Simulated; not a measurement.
# Calculated records

**Electron–phonon scattering in NbNiAg in the AlB2 type**

It takes space group P-6m2 (No. 187, hexagonal). The conventional cell has a = 4.432 Å, b = 4.432 Å, c = 2.696 Å, α = 90.00°, β = 90.00°, γ = 120.00°. Nearest to Nb lie 2 Nb at 2.70 Å and 6 Ag at 2.89 Å and 6 Ni at 2.89 Å. Nearest to Ag lie 3 Ni at 2.56 Å and 2 Ag at 2.70 Å and 6 Nb at 2.89 Å. Nearest to Ni lie 3 Ag at 2.56 Å and 2 Ni at 2.70 Å and 6 Nb at 2.89 Å. Farther neighbours are not listed.

```
Nb Ag Ni
1.0
     4.43233    0.00000    0.00000
    -2.21617    3.83851    0.00000
     0.00000    0.00000    2.69604
Nb Ag Ni
1 1 1
Direct
  0.00000 0.00000 0.00000
  0.33333 0.66667 0.50000
  0.66667 0.33333 0.50000
```

```yaml
method: DFT PBE, scalar-relativistic, plane waves, PAW; PAW set soft_1
program: unnamed code
settings_of_one_run: cutoff 420 eV, 6×6×9 k-mesh, Methfessel-Paxton occupations, smearing width 0.2 eV, 12×12×20 scattering mesh, 3×3×3 q-mesh, PAW set soft 1
cost: 8 runs, 27 min in all on 4 threads of Arm Neoverse V2, shared host (the runs of this entry)
notes: The structure was built from a prototype and need not be the compound’s stable phase. This run has no spin polarisation, although Ni can carry a moment. The program’s warnings: eigensolver not converged and phonon interpolation lacks quadrupole term. The resistivity is not converged: the component that moves most changes by 18 % between the two finest meshes at 300 K. The structure is a hand-built model. The imaginary mode of the coarsest meshes is gone at the same wavevector on the finer ones. At 800 K the mean free path from ρℓ/ρ falls to about 0.78 nm in the direction where it is shortest, a few atomic spacings, where real metals begin to saturate below the Boltzmann values. In the run quoted no mode is imaginary at the wavevectors of the 3×3×3 mesh; another run of the session found or stopped at an imaginary mode. Only scattering by harmonic phonons counts; impurities, grain boundaries and thermal expansion are left out. The structure was built by hand as an ordered model, and its stability against other phases was not tested.
run: PBE, q 3×3×3, k 6×6×9, scattering 12×12×20 (scattering mesh 12×12×20)
coupling_constant_lambda: 0.930
log_mean_phonon_energy_omega_log: 11.1 meV
states_at_the_fermi_level: 1.48 states/eV/spin/cell
resistivity_at_300_k: 40.5, 40.5, 33.4 μΩ cm (xx, yy, zz)
drude_plasma_energy: 4.88, 4.88, 6.41 eV (xx, yy, zz)
resistivity_times_mean_free_path: 8.75, 8.75, 6.39 × 10⁻¹⁶ Ω m² (xx, yy, zz)
hall_coefficient_at_300_k: 18, 18, 59 (field along x, y, z) × 10⁻¹¹ m³/C
change_between_its_two_finest_scattering_meshes: λ 8 %, resistivity at 300 K 18 %
time_of_that_run: 12 min
```

On the last rung that gave a resistivity at the base settings (q 3×3×3, k 6×6×9, scattering 12×12×20), NbNiAg in the AlB2 type has λ = 0.93 and a phonon-limited resistivity of 38.2 μΩ cm at 300 K. The coupling constant from the curve is λ = 0.93; modes below 11.3 meV give half.

[Logs are printed without paths, hosts, clocks, repeated set-up lines and the standing remarks that a program may print on its own settings, such as how far it seeks lower states.]

[Hosts, paths, dates, database ids (printed as entryN), source tags and the programs' standing remarks are cut or masked in the printed files.]
